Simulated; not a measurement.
# Photoemission of a AlN sheet with a substitutional Co in every 14 sites, part 3 of 3

Wanted: the XPS lines and the band structure of a AlN sheet with a substitutional Co in every 14 sites.

DFT, PBE, plane-wave PAW, default files, scalar-relativistic.

So far, gap on the k-mesh (eV): step 2 (the plain sheet) 2.91.

In doubt: the core-hole state may not be the lowest, which bears on core levels.

**5. Core levels by total-energy differences**

XPS shifts tell sites apart. Each chosen atom gets a core hole in a self-consistent pass of its own.

Contents of input.yaml:

```yaml
crystal:
  lattice:
    - [7.815, 2.7071954122, 0.0]
    - [-6.252, 5.4143908245, 0.0]
    - [0.0, 0.0, 14.6247117305]
  atoms:
    - { symbol: Co_h, position: [0.0483006502, 0.8105333674, 0.485420495], spin: 2.0 }
    - { symbol: "N", position: [0.0973371332, 0.6180579036, 0.4854643075], spin: 0.3 }
    - { symbol: Al, position: [0.9040350265, 0.3813752683, 0.4843945601] }
    - { symbol: Al, position: [0.3366450382, 0.668993593, 0.4843579894] }
    - { symbol: "N", position: [0.6667240688, 0.3331169871, 0.4839409103] }
    - { symbol: "N", position: [0.9525159492, 0.1921169118, 0.4837726111] }
    - { symbol: "N", position: [0.5257206398, 0.9063390148, 0.484051084] }
    - { symbol: N_h, position: [0.3816550619, 0.4772104095, 0.4836111842] }
    - { symbol: Al_h, position: [0.4774526158, 0.095377827, 0.4842792765] }
    - { symbol: "N", position: [0.2407788308, 0.0520204805, 0.4849506564], spin: 0.3 }
    - { symbol: N_h, position: [0.806800481, 0.7615025325, 0.4846604631], spin: 0.3 }
    - { symbol: Al, position: [0.7634639541, 0.9548172435, 0.4840597245] }
    - { symbol: Al_h, position: [0.6184339045, 0.522177773, 0.4840342364] }
    - { symbol: Al, position: [0.189864483, 0.2404240621, 0.4840666996] }
magnetization:
  spin_polarized: true
kpoints:
  mp_grid: { grid: [6, 6, 1] }
scf:
  occupations: { method: fermi_dirac, width: 0.03 }
  n_extra_bands: 12
hamiltonian:
  xc: pbe
  pseudopotentials: { kind: paw }
output:
  forces: true
  write_potential: true
  volumetric_format: []
  core_levels:
    shells: { Al_h: "2p", N_h: "1s", Co_h: "2p" }
    counted_from: conduction_bottom
efield:
  axis: 3
  dipole_correction: true
```

Run with:

```console
> dft run input.yaml --threads 8 --pin off --max-ram 12288MiB --backend cpu --events-out ev --progress --plain --runs-dir out
```

The job ended after 13 min (8 threads of Arm Neoverse N1, shared host; peak memory 3.3 GiB).

Levels are total-energy differences with one electron taken from the core. The electron stays in the lowest empty state, so these are excitation energies, not binding energies. The hole's nearest image is 8.3 Å away.

```tsv
atom	region	shell	level (eV)	shift (eV)	potential at nucleus, shift (V)	j lines (eV)	doubts
Co1	centre	2p	780.89	-	+0.00	790.55 / 776.06	stability check not made
N8	far	1s	395.79	+0.66	-0.27	-	negative dielectric reading, stability check not made
Al9	next shell	2p	73.24	-0.00	-0.02	73.52 / 73.10	stability check not made
N11	centre	1s	395.12	+0.00	+0.00	-	stability check not made
Al13	next shell	2p	73.24	+0.00	+0.00	73.52 / 73.10	stability check not made
```

Levels of p, d and f shells are means over their two j lines, weighted by degeneracy; the splitting comes from the atom's own solve. Shifts count from the last listed atom of each element. With the electron kept in the cell, its attraction to the hole differs by site and enters these shifts. A higher potential at the nucleus binds core electrons more tightly, so that column is a rough initial-state shift.

The N 1s lines of the listed atoms alone (other atoms of the cell aren't counted), as Gaussians 0.8 eV wide, no depth weighting. Table of intensity by N 1s level; read off at these points:

```tsv
N 1s level (eV)	intensity (%)
393.70	0.0124
393.80	0.0409
393.90	0.123
394.00	0.340
394.10	0.861
394.20	2.01
394.30	4.27
394.40	8.37
394.50	15.0
394.60	24.8
394.70	37.5
394.80	52.4
394.90	67.6
395.00	81.0
395.10	90.8
395.20	96.7
395.30	99.2
395.40	99.9
395.46	100
395.50	100.0
395.60	99.4
395.70	97.1
395.80	91.8
395.90	82.4
396.00	69.4
396.10	54.3
396.20	39.3
396.30	26.2
396.40	16.0
396.50	9.03
396.60	4.66
396.70	2.21
396.80	0.961
396.90	0.383
397.00	0.140
397.10	0.0470
397.20	0.0144
```

The Al 2p lines of the listed atoms alone (other atoms of the cell aren't counted), as Gaussians 0.3 eV wide, no depth weighting. Intensity against Al 2p level; read off at these points:

```tsv
Al 2p level (eV)	intensity (%)
72.50	0.00134
72.60	0.0405
72.70	0.660
72.80	5.82
72.90	27.7
73.00	71.5
73.10	99.8
73.20	77.3
73.30	42.1
73.40	39.1
73.50	50.1
73.52	50.3
73.60	40.7
73.70	18.1
73.80	4.37
73.90	0.571
74.00	0.0403
74.10	0.00154
```

The cell carries a net spin moment of 4.00 μB and an absolute one of 4.10 μB.

**6. Another try**

In this try the input is made faulty on purpose, to show what that does.

This step: DFT, PBE, plane-wave PAW, default files, scalar-relativistic; changed: magnetization = {"spin_polarized": true, "spin_orbit": true}, hamiltonian.pseudopotentials = {"kind": "nc"}, scf.max_iter = 60.

Contents of input.yaml:

```yaml
crystal:
  lattice:
    - [7.815, 2.7071954122, 0.0]
    - [-6.252, 5.4143908245, 0.0]
    - [0.0, 0.0, 14.6247117305]
  atoms:
    - { symbol: Co, position: [0.0483006502, 0.8105333674, 0.485420495], spin: 2.0 }
    - { symbol: "N", position: [0.0973371332, 0.6180579036, 0.4854643075], spin: 0.3 }
    - { symbol: Al, position: [0.9040350265, 0.3813752683, 0.4843945601] }
    - { symbol: Al, position: [0.3366450382, 0.668993593, 0.4843579894] }
    - { symbol: "N", position: [0.6667240688, 0.3331169871, 0.4839409103] }
    - { symbol: "N", position: [0.9525159492, 0.1921169118, 0.4837726111] }
    - { symbol: "N", position: [0.5257206398, 0.9063390148, 0.484051084] }
    - { symbol: "N", position: [0.3816550619, 0.4772104095, 0.4836111842] }
    - { symbol: Al, position: [0.4774526158, 0.095377827, 0.4842792765] }
    - { symbol: "N", position: [0.2407788308, 0.0520204805, 0.4849506564], spin: 0.3 }
    - { symbol: "N", position: [0.806800481, 0.7615025325, 0.4846604631], spin: 0.3 }
    - { symbol: Al, position: [0.7634639541, 0.9548172435, 0.4840597245] }
    - { symbol: Al, position: [0.6184339045, 0.522177773, 0.4840342364] }
    - { symbol: Al, position: [0.189864483, 0.2404240621, 0.4840666996] }
magnetization:
  spin_polarized: true
  spin_orbit: true
kpoints:
  mp_grid: { grid: [6, 6, 1] }
scf:
  occupations: { method: fermi_dirac, width: 0.03 }
  n_extra_bands: 13
  max_iter: 60
hamiltonian:
  xc: pbe
  pseudopotentials: { kind: nc }
output:
  forces: true
  write_potential: true
  volumetric_format: []
  dos:
    projected: true
    de: 0.05
    e_range: [-30, 12]
    method: { smearing: { sigma: 0.15, scheme: gaussian } }
efield:
  axis: 3
  dipole_correction: true
```

The job ended after 0.03 s (8 threads; peak memory 0.031 GiB).

The input was rejected at the start.

The program's message: “Error: 2 input errors — fix all and re-run”

The change that led to it: magnetization and hamiltonian.pseudopotentials = {"kind": "nc"}.

**7. Outcome**

```json
{
  "ionisation potential": "4.73 eV",
  "electron affinity (Kohn–Sham)": "3.59 eV",
  "Co 3d centre of the filled part above −10 eV, from the plotted curve, centre": "-2.60 eV",
  "N core shifts among the listed atoms, from the last listed one": "+0.00 to +0.66 eV"
}
```

The valence top of a AlN sheet with a substitutional Co in every 14 sites lies 4.73 eV below the vacuum and the lowest empty level 3.59 eV. Core shifts: N +0.00 to +0.66 eV. Among the sites run, the most bound N 1s level is that of N8 (far), bonded to 3 Al; the least bound, 0.66 eV shallower, that of N11 (centre), bonded to 2 Al and 1 Co. These are excitation energies with the electron kept in the cell, so its attraction to the hole, which differs by site, enters the order. At 21.2 eV the valence spectrum has its highest listed peaks within 10.8 eV at 2.2 eV (N 2p) and 4.9 eV (N 2p). At 1486.7 eV the valence spectrum has its highest listed peaks within 13 eV at 0.2 eV (Co 3d), 1.6 eV (Co 3d), 3.6 eV (Co 3d) and 4.9 eV (mixed, Co 3d leading), and the deeper N 2s line at 13.3 eV is higher still. The shell named is the one with most of the intensity, cross sections included, not always the one with most states there. In the main run, from 1486.7 eV towards hard X-rays the N 2s share grows by 14 points, as its cross section falls more slowly with photon energy than those of the shells it gains on. The state is magnetic, reached from one typed start; no other magnetic start was tried. The affinity uses the Kohn–Sham gap, which is too small, so the true affinity is lower and the true ionisation potential usually higher.

[Logs are printed without paths, hosts, clocks, repeated set-up lines and the standing remarks that a program may print on its own settings, such as how far it seeks lower states.]

[Hosts, paths, dates, database ids (printed as entryN), source tags and the programs' standing remarks are cut or masked in the printed files.]

[Maps of the electrostatic potential energy from the program leave out the sawtooth potential of an applied field or a dipole correction, so their vacuum need not be flat; work functions include it.]
